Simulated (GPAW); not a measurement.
**RhCl3 monolayer: simulated STM images**

What would a tunnelling microscope show on RhCl3 monolayer?

Program: GPAW 26.7.0. Level of theory: GPAW, PAW setups; layer in a repeated cell with vacuum, relaxation of atoms and in-plane cell, in the first sound run; inputs show where later runs differ. Results are calculated unless marked as measured.

**1. The starting structure**

The cell holds 8 atoms: 6 Cl and 2 Rh. Cell: a = 6.052 Å, b = 6.052 Å, c = 18.759 Å, α = 90.0°, β = 90.0°, γ = 120.0°. Vacuum lies along c.

As a file:

```cif
data_structure
_symmetry_space_group_name_H-M 'P 1'
_symmetry_Int_Tables_number 1
_cell_length_a 6.0515
_cell_length_b 6.0515
_cell_length_c 18.7595
_cell_angle_alpha 90.000
_cell_angle_beta 90.000
_cell_angle_gamma 120.000
_cell_volume 594.95
loop_
_atom_site_label
_atom_site_type_symbol
_atom_site_fract_x
_atom_site_fract_y
_atom_site_fract_z
_atom_site_occupancy
Cl1 Cl 0.64000 0.00000 0.42645 1
Cl2 Cl 0.00000 0.64000 0.42645 1
Cl3 Cl 0.36000 0.36000 0.42645 1
Rh4 Rh 0.33333 0.66667 0.50000 1
Rh5 Rh 0.66667 0.33333 0.50000 1
Cl6 Cl 0.36000 0.00000 0.57355 1
Cl7 Cl 0.00000 0.36000 0.57355 1
Cl8 Cl 0.64000 0.64000 0.57355 1
```

**2. Relaxation**

Forces are removed first; all later runs use this geometry.

run.py

```python
import json
import numpy as np
from ase import Atoms
from ase.filters import FrechetCellFilter
from ase.optimize import BFGS
from gpaw import GPAW, PW

slab = Atoms(
    ['Cl', 'Cl', 'Cl', 'Rh', 'Rh', 'Cl', 'Cl', 'Cl'],
    positions=[
        [3.87296, 0.00000, 8.00000],
        [-1.93648, 3.35408, 8.00000],
        [1.08927, 1.88667, 8.00000],
        [-0.00000, 3.49384, 9.37974],
        [3.02575, 1.74692, 9.37974],
        [2.17854, 0.00000, 10.75948],
        [-1.08927, 1.88667, 10.75948],
        [1.93648, 3.35408, 10.75948]],
    cell=[[6.0515, 0.0, 0.0], [-3.02575, 5.24075, 0.0], [0.0, 0.0, 18.7595]],
    pbc=[True, True, True])

slab.calc = GPAW(mode=PW(600), xc='PBE', kpts={'size': (6, 6, 1), 'gamma': True},
                 occupations={'name': 'fermi-dirac', 'width': 0.05}, nbands='160%',
                 convergence={'density': 1e-05}, maxiter=200,
                 symmetry={'tolerance': 1e-3}, txt='slab.txt')
result = {}
# The in-plane cell is free; stress needs a cell that repeats along all three vectors
path = []
opt = BFGS(FrechetCellFilter(slab, mask=[1, 1, 0, 0, 0, 1]), maxstep=0.2)
opt.attach(lambda: path.append((slab.get_potential_energy(), slab.positions.tolist(), slab.get_forces().tolist())))
result['relaxed'] = bool(opt.run(fmax=0.02, steps=45))
result['path'] = path
result['cell'] = slab.cell.tolist()
print('in-plane lattice', slab.cell.cellpar().round(4)[[0, 1, 5]])
energy = slab.get_potential_energy()
fermi = slab.calc.get_fermi_level()
v = slab.calc.get_electrostatic_potential().mean((0, 1)) - fermi
n = slab.calc.get_pseudo_density().mean((0, 1))
L = slab.cell[2, 2]
z = np.arange(len(v)) * L / len(v)
low, high = slab.positions[:, 2].min(), slab.positions[:, 2].max()
below, above = np.interp([low - 5.8, high + 5.8], z, v)
slopes = [np.interp(x, z, np.gradient(v, z)) for x in (low - 5.8, high + 5.8)]
eps = np.array([[slab.calc.get_eigenvalues(k, s) for k in range(len(slab.calc.get_ibz_k_points()))]
                for s in range(slab.calc.get_number_of_spins())]) - fermi
top, bottom = eps[eps < 0].max(), eps[eps > 0].min()
dipole = slab.get_dipole_moment()[2]
print(f'energy {energy:.4f} eV, Fermi level {fermi:.4f} eV, dipole {dipole:.5f} e A')
print(f'potential 5.8 A off the faces, from the Fermi level: lower {below:.4f} eV, upper {above:.4f} eV')
print(f'slope of the potential there: lower {slopes[0]:.5f}, upper {slopes[1]:.5f} eV/A')
print(f'nearest levels on the mesh: {top:.4f} and {bottom:.4f} eV')
print('magnetic moment', round(slab.get_magnetic_moment(), 3))
result.update(energy=energy, fermi=fermi, dipole=dipole, below=below, above=above, slopes=slopes, edges=[top, bottom],
              z=z.tolist(), v=v.tolist(), n=n.tolist(), positions=slab.positions.tolist(),
              forces=slab.get_forces(apply_constraint=False).tolist(), moments=slab.get_magnetic_moments().tolist())
json.dump(result, open('result.json', 'w'))
```

Started as:

```
> OMP_NUM_THREADS=1 OPENBLAS_NUM_THREADS=1 python run.py
```

Log:

```text
Step          Energy          fmax
BFGS:    0      -30.398848        0.321656
BFGS:    1      -30.407285        0.289039
BFGS:    2      -30.443543        0.175990
BFGS:    3      -30.446805        0.162339
BFGS:    4      -30.464337        0.030924
BFGS:    5      -30.464380        0.031753
BFGS:    6      -30.464680        0.030737
BFGS:    7      -30.465037        0.026081
BFGS:    8      -30.465850        0.008636
in-plane lattice [  6.0825   6.0825 120.    ]
energy -30.4658 eV, Fermi level -2.9760 eV, dipole -0.00048 e A
potential 5.8 A off the faces, from the Fermi level: lower 5.7964 eV, upper 5.7972 eV
slope of the potential there: lower -0.00018, upper -0.00017 eV/A
nearest levels on the mesh: -0.7842 and 0.8374 eV
magnetic moment 0.0
```

The job ended after 27 min (1 thread of Intel Xeon Platinum 8259CL at 2.50GHz (Skylake/Cascade Lake), shared host; peak memory 0.85 GiB).

This run has no spin polarisation, although Rh can carry a moment.

This step gave:

```
dipole along the normal                    : -4.85e-4 e·Å
levels nearest the Fermi level on the mesh : -0.7842, 0.8374 eV from the Fermi level
```

The electrostatic potential energy of an electron (without an applied field's), less the Fermi level, planar mean by z:

```csv
z (Å),"electrostatic potential energy of an electron (without an applied field's), less the Fermi level, planar mean (eV)"
0,5.80
1,5.80
2,5.80
3,5.80
4,5.80
5,5.79
6,5.75
7,4.62
8,-13.8
9,-4.89
10,-3.38
11,-7.38
12,5.28
13,5.78
14,5.80
15,5.80
16,5.80
17,5.80
18,5.80
```

The pseudo valence density, planar mean by z:

```csv
z (Å),"pseudo valence density, planar mean (e/Å³)"
0.00,0
0.52,0
1.04,0
1.56,0
2.08,0
2.43,0
2.95,0
3.47,0
4.00,4.0e-6
4.52,2.0e-5
5.04,1.0e-4
5.56,5.7e-4
6.08,0.00321
6.60,0.0190
6.95,0.0625
7.47,0.294
7.99,0.421
8.51,0.492
9.03,0.650
9.55,0.929
10.07,0.453
10.60,0.448
11.12,0.395
11.64,0.111
11.99,0.0345
12.51,0.00577
13.03,0.00101
13.55,1.8e-4
14.07,3.4e-5
14.59,6.4e-6
15.11,1.4e-6
15.63,0
16.15,0
16.50,0
17.02,0
17.54,0
18.06,0
18.59,0
```

The relaxation lowered the energy of the cell by 0.0670 eV (energies extrapolated to zero smearing; the optimiser's log prints free energies). The largest force left on a free atom is 0.0086 eV/Å.

**3. The slab's potential**

The work function is the vacuum plateau of the electrostatic potential less the Fermi level; a dipole layer lets the two faces have plateaus of their own.

This step: GPAW, PAW setups; slab in vacuum (GPAW 26.7.0).

The cell differs from the one that the last finished run ended in (c 18.759 → 18.634 Å).

run.py

```python
import json
import numpy as np
from ase import Atoms
from ase.dft.stm import STM
from gpaw import GPAW, PW

slab = Atoms(
    ['Cl', 'Cl', 'Cl', 'Rh', 'Rh', 'Cl', 'Cl', 'Cl'],
    positions=[
        [3.93010, 0.00000, 8.00000],
        [-1.96505, 3.40356, 8.00000],
        [1.07619, 1.86401, 8.00000],
        [0.00000, 3.51172, 9.31714],
        [3.04124, 1.75586, 9.31714],
        [2.15238, 0.00000, 10.63428],
        [-1.07619, 1.86401, 10.63428],
        [1.96505, 3.40356, 10.63428]],
    cell=[[6.08247, 0.0, 0.0], [-3.04124, 5.26757, 0.0], [0.0, 0.0, 18.6343]],
    pbc=[True, True, False])

slab.calc = GPAW(mode=PW(400), xc='PBE', kpts={'size': (6, 6, 1), 'gamma': True},
                 occupations={'name': 'fermi-dirac', 'width': 0.05}, nbands='160%',
                 convergence={'density': 1e-05}, maxiter=200,
                 poissonsolver={'dipolelayer': 'xy'},
                 symmetry={'tolerance': 1e-3}, txt='slab.txt')
result = {}
energy = slab.get_potential_energy()
fermi = slab.calc.get_fermi_level()
v = slab.calc.get_electrostatic_potential().mean((0, 1)) - fermi
n = slab.calc.get_pseudo_density().mean((0, 1))
L = slab.cell[2, 2]
z = np.arange(len(v)) * L / len(v)
low, high = slab.positions[:, 2].min(), slab.positions[:, 2].max()
below, above = np.interp([low - 5.8, high + 5.8], z, v)
slopes = [np.interp(x, z, np.gradient(v, z)) for x in (low - 5.8, high + 5.8)]
eps = np.array([[slab.calc.get_eigenvalues(k, s) for k in range(len(slab.calc.get_ibz_k_points()))]
                for s in range(slab.calc.get_number_of_spins())]) - fermi
top, bottom = eps[eps < 0].max(), eps[eps > 0].min()
dipole = slab.get_dipole_moment()[2]
print(f'energy {energy:.4f} eV, Fermi level {fermi:.4f} eV, dipole {dipole:.5f} e A')
print(f'potential 5.8 A off the faces, from the Fermi level: lower {below:.4f} eV, upper {above:.4f} eV')
print(f'slope of the potential there: lower {slopes[0]:.5f}, upper {slopes[1]:.5f} eV/A')
print(f'nearest levels on the mesh: {top:.4f} and {bottom:.4f} eV')
print('magnetic moment', round(slab.get_magnetic_moment(), 3))
result.update(energy=energy, fermi=fermi, dipole=dipole, below=below, above=above, slopes=slopes, edges=[top, bottom],
              z=z.tolist(), v=v.tolist(), n=n.tolist(), positions=slab.positions.tolist(),
              forces=slab.get_forces(apply_constraint=False).tolist(), moments=slab.get_magnetic_moments().tolist())

# Images need the states of the whole zone, up to time reversal
slab.calc = slab.calc.fixed_density(symmetry={'point_group': False}, txt='states.txt', nbands='250%',
                                    convergence={'bands': 'CBM+1.3'})
stm = STM(slab)
result['stm'] = []
for bias in [-1.0, 1.0]:
    height = high + 3.0
    current = stm.get_averaged_current(bias, height)
    x, y, h = stm.scan(bias, current)
    i, f = divmod(height / L * stm.ldos.shape[2], 1)
    I = abs((1 - f) * stm.ldos[:, :, int(i)] + f * stm.ldos[:, :, int(i) + 1])
    print(f'bias {bias} V: mean current at 3.0 A {current:.4e}, corrugation {np.ptp(h):.4f} A')
    result['stm'].append(dict(bias=bias, current=current, h=(h - high).tolist(), I=I.tolist()))
json.dump(result, open('result.json', 'w'))
```

Log:

```text
energy -30.2099 eV, Fermi level -2.9568 eV, dipole -0.00052 e A
potential 5.8 A off the faces, from the Fermi level: lower 5.7955 eV, upper 5.7987 eV
slope of the potential there: lower -0.00001, upper 0.00001 eV/A
nearest levels on the mesh: -0.7847 and 0.8377 eV
magnetic moment 0.0
bias -1.0 V: mean current at 3.0 A 7.0376e-06, corrugation 0.5425 A
bias 1.0 V: mean current at 3.0 A 2.7871e-05, corrugation 0.4351 A
```

Wall time 8.4 min (1 thread); peak memory 0.83 GiB.

This step gave:

```yaml
dipole_along_the_normal: -5.19e-4 e·Å
levels_nearest_the_fermi_level_on_the_mesh: -0.7847, 0.8377 eV from the Fermi level
upper_work_function: 5.799 eV
lower_work_function: 5.795 eV
corrugation_minus_1: 0.5425 Å
corrugation_1: 0.4351 Å
upper_ionisation_energy: 6.583 eV
```

The electrostatic potential energy of an electron (without an applied field's), less the Fermi level, planar mean by z:

z (Å), electrostatic potential energy of an electron (without an applied field's), less the Fermi level, planar mean (eV) and a bar from the least value:
```
      0.0        5.8 ##############################
      0.5        5.8 ##############################
      1.0        5.8 ##############################
      1.5        5.8 ##############################
      2.0        5.8 ##############################
      2.5        5.8 ##############################
      3.0        5.8 ##############################
      3.5        5.8 ##############################
      4.0        5.8 ##############################
      4.5        5.8 ##############################
      5.0        5.8 ##############################
      5.5        5.8 ##############################
      6.0        5.7 ##############################
      6.5        5.5 ##############################
      7.0        4.3 ############################
      7.5       -1.8 ###################
      8.0      -14.2 
      8.5       -4.7 ##############
      9.0       -5.6 #############
      9.5       -6.9 ###########
     10.0       -3.5 ################
     10.5      -12.9 ##
     11.0       -5.4 #############
     11.5        3.5 ###########################
     12.0        5.4 #############################
     12.5        5.7 ##############################
     13.0        5.8 ##############################
     13.5        5.8 ##############################
     14.0        5.8 ##############################
     14.5        5.8 ##############################
     15.0        5.8 ##############################
     15.5        5.8 ##############################
     16.0        5.8 ##############################
     16.5        5.8 ##############################
     17.0        5.8 ##############################
     17.5        5.8 ##############################
     18.0        5.8 ##############################
     18.5        5.8 ##############################
```

Pseudo valence density, planar mean against z:

```csv
z (Å),"pseudo valence density, planar mean (e/Å³)"
4,5.9e-6
5,1.2e-4
6,0.00304
7,0.0943
8,0.435
9,0.710
10,0.459
11,0.411
12,0.0268
13,9.4e-4
14,3.6e-5
```

Tip height over the top atom over a1 and a2. Sample bias -1 V, constant current at the mean current 3.0 Å over the top atom.

Ten even steps from '0' (2.65 Å) to '9' (3.18 Å), each cell a mean:
```
011234567899999987665443322110
112345677889998876655443322111
222345667788887766555444333221
233455667777766666555555543322
334555666666666666666666554333
445556666555556667777776654444
556666655545566778888877655444
666666655545567889999876655555
778877665556678999998876655666
888887665566789999998766666678
999987766666789999987766666789
999887666667788998876655667899
999876655666788887765555678999
998776555566677766655556678999
887665555556666665554556778888
776544444455566665555556677787
655433334455566666655566666766
543222334455667777666665565555
322222334566778887766655554444
211122345677889998776655443322
001123456788999998766544332211
001234567889999998765543322110
```
Columns: a1 from 0 to 0.967; rows upwards: a2 from 0 to 0.967.

Local density of states summed over the bias window over a1 and a2. Sample bias -1 V, constant height 3.0 Å over the top atom.

Ten even steps from '0' (0.34 × 1e-5 arbitrary) to '9' (1.19 × 1e-5 arbitrary), each cell a mean:
```
000012345789998865432211100000
000122346678887654332211100000
001122345677766543322222110000
011223345555544333333332211100
112223344444333333444443322111
222333333333333445556554322112
333333333222334566777654322222
344444333222345678888764332233
566665433233457899987654333344
777765443334578999987644333456
888876443345678899876543344677
999765433345677887654333346789
998764333344566665543333456899
987643323334455544332233457889
765432222233344333222234456777
554322222223333333322334456666
332211112222334444333333444444
211100111223445555443333333332
100000112234566666544333222221
000000123456778887654322211110
000001234567899987643322110000
000001235678999876543221100000
```
Columns: a1 from 0 to 0.967; rows upwards: a2 from 0 to 0.967.

Tip height over the top atom over a1 and a2. Sample bias 1 V, constant current at the mean current 3.0 Å over the top atom.

Ten even steps from '_' (2.75 Å) to '@' (3.17 Å), each cell a mean:
```
====++**##%%@@@@@@@@@@%%**++--..____..::--==++++++++++++====
==++**##%%%%@@@@@@@@%%##++==::......::--++++**********++++++
++++**####%%@@@@%%%%**++==--::..::--==++**##########****++++
++++****##########**++==--::::--==++**##%%%%@@@@%%%%##****++
++++++++********++++==--------==++**##%%@@@@@@@@@@%%%%##**++
==========++++======--------==++**##%%@@@@@@@@@@@@%%##**++++
--::::::------------::::--==++++**##%%@@@@@@@@@@@@%%##++++==
..........::::----::::----==++++**##%%@@@@@@@@@@%%##**==--::
______..::::----------------==++****##%%%%%%%%%%##**==--..__
____..::--========----::::::--==++++**########**++==--..____
..--====++++++++==--::........::--==++++****++++==--........
++++****####****++--::..______..::--==========--::::::::--==
####%%%%%%%%##**++--..________..::::------------------==++**
%%@@@@@@%%%%##++==--....____....::::------::----====++**##%%
@@@@@@@@%%##**++==--::::::::::--------::::----==++**##%%%%@@
@@@@@@@@%%****++====================--::::--==++**##%%@@@@@@
@@@@%%%%##**++++++++++++****++++++==--------==++##%%%%@@@@@@
%%%%##****++++++****########**++++==--::::--++**##%%%%@@@@@@
##****++++++****##%%%%%%%%##**++==--::..::--==++**##%%%%%%%%
**++++++++**##%%%%@@@@@@%%##**++--::......--==++******##****
======++**##%%@@@@@@@@@@%%##++==::______..--==++++****++++++
====++****%%@@@@@@@@@@@@##**==::______..::--==++++++++++====
```
Columns: a1 from 0 to 0.967; rows upwards: a2 from 0 to 0.967.

Local density of states summed over the bias window over a1 and a2. Sample bias 1 V, constant height 3.0 Å over the top atom.

Ten even steps from '0' (1.60 × 1e-5 arbitrary) to '9' (4.46 × 1e-5 arbitrary), each cell a mean:
```
233567899987531000012234443332
334567899875321000123445554433
334567887654211011234566665443
334556665432211123467888776544
333444544322111235678999876543
222223322211112346789999876543
111111111111123456789999875432
000011111111223356789998764321
000011221111122345677776542100
000122222111111234555654321000
112233332211000122344443211000
344555543210000011223221111112
567776543110000011222111112234
788887542110000011111112223457
999986432211111111111122345689
999875432222222222111123457899
987654333334444332211224568999
766543344556655432111234577888
554433456777765321111234566776
433334568898764311001123455554
322345789998754210001123344433
223456899998643100001223333332
```
Columns: a1 from 0 to 0.967; rows upwards: a2 from 0 to 0.967.

The layer is gapped, so the Fermi level lies somewhere inside the gap, set by smearing and numerics, and these work functions are no property of the material; the band edges below the vacuum level are. The potential is flat to 1.4e-5 eV/Å where it is read, so the vacuum is wide enough.

**4. A changed run**

One more run, with changed settings.

Changes to run.py since step 3:

```diff
@@ -3,3 +3,2 @@
 from ase import Atoms
-from ase.dft.stm import STM
 from gpaw import GPAW, PW
@@ -21,4 +20,4 @@
 slab.calc = GPAW(mode=PW(400), xc='PBE', kpts={'size': (6, 6, 1), 'gamma': True},
-                 occupations={'name': 'fermi-dirac', 'width': 0.05}, nbands='160%',
-                 convergence={'density': 1e-05}, maxiter=200,
+                 occupations={'name': 'fermi-dirac', 'width': 0.05}, nbands='100%',
+                 convergence={'density': 1e-05}, maxiter=75,
                  poissonsolver={'dipolelayer': 'xy'},
@@ -47,16 +46,2 @@
               forces=slab.get_forces(apply_constraint=False).tolist(), moments=slab.get_magnetic_moments().tolist())
-
-# Images need the states of the whole zone, up to time reversal
-slab.calc = slab.calc.fixed_density(symmetry={'point_group': False}, txt='states.txt', nbands='250%',
-                                    convergence={'bands': 'CBM+1.3'})
-stm = STM(slab)
-result['stm'] = []
-for bias in [-1.0, 1.0]:
-    height = high + 3.0
-    current = stm.get_averaged_current(bias, height)
-    x, y, h = stm.scan(bias, current)
-    i, f = divmod(height / L * stm.ldos.shape[2], 1)
-    I = abs((1 - f) * stm.ldos[:, :, int(i)] + f * stm.ldos[:, :, int(i) + 1])
-    print(f'bias {bias} V: mean current at 3.0 A {current:.4e}, corrugation {np.ptp(h):.4f} A')
-    result['stm'].append(dict(bias=bias, current=current, h=(h - high).tolist(), I=I.tolist()))
 json.dump(result, open('result.json', 'w'))
```

Log:

```text
ValueError: zero-size array to reduction operation minimum which has no identity
```

It took 1.9 min on 1 thread; peak memory 0.33 GiB.

The run ended with an error.

The program's message: “ValueError: zero-size array to reduction operation minimum which has no identity”

The change that led to it: nbands = "100 % of the filled bands".

**5. What came out**

* work function, both faces (Fermi level placed in the gap by the smearing): 5.80 eV
* ionisation energy from the upper face (highest filled level on the mesh): 6.58 eV
* electron affinity from the upper face (lowest empty Kohn-Sham level on the mesh): 4.96 eV
* dipole along the normal: -5.2e-4 e Å
* corrugation at -1 V: 0.543 Å
* corrugation at 1 V: 0.435 Å

In words: The corrugation at constant current is largest at -1 V, where the tip height varies by 0.54 Å over the cell. Negative sample bias images filled states, positive bias empty ones. The levels nearest the Fermi level on the mesh lie 1.62 eV apart, so the slab is gapped there: the smearing puts the Fermi level inside the gap, and from either face the ionisation energy is the work function plus 0.78 eV. Both are Kohn-Sham levels on the mesh, and semilocal gaps are too small, so the affinity tends to come out too large and the ionisation energy too small. The images are of Tersoff-Hamann type: an s-wave tip, no tip-sample forces, heights closer than in a microscope. Biases count from a Fermi level whose place in the gap is arbitrary, so only their reach past the band edges has a meaning. The small printed dipole stands for a step of 2.9 meV from the lower to the upper face, and the probes find 3.2 meV; values this small are near the numerical noise of both. The layer's cell and atoms come from the relaxation; spin-orbit coupling and temperature are left out.

[Logs are printed without paths, hosts, clocks, repeated set-up lines and the standing remarks that a program may print on its own settings, such as how far it seeks lower states.]

[Hosts, paths, dates, database ids (printed as entryN), source tags and the programs' standing remarks are cut or masked in the printed files.]
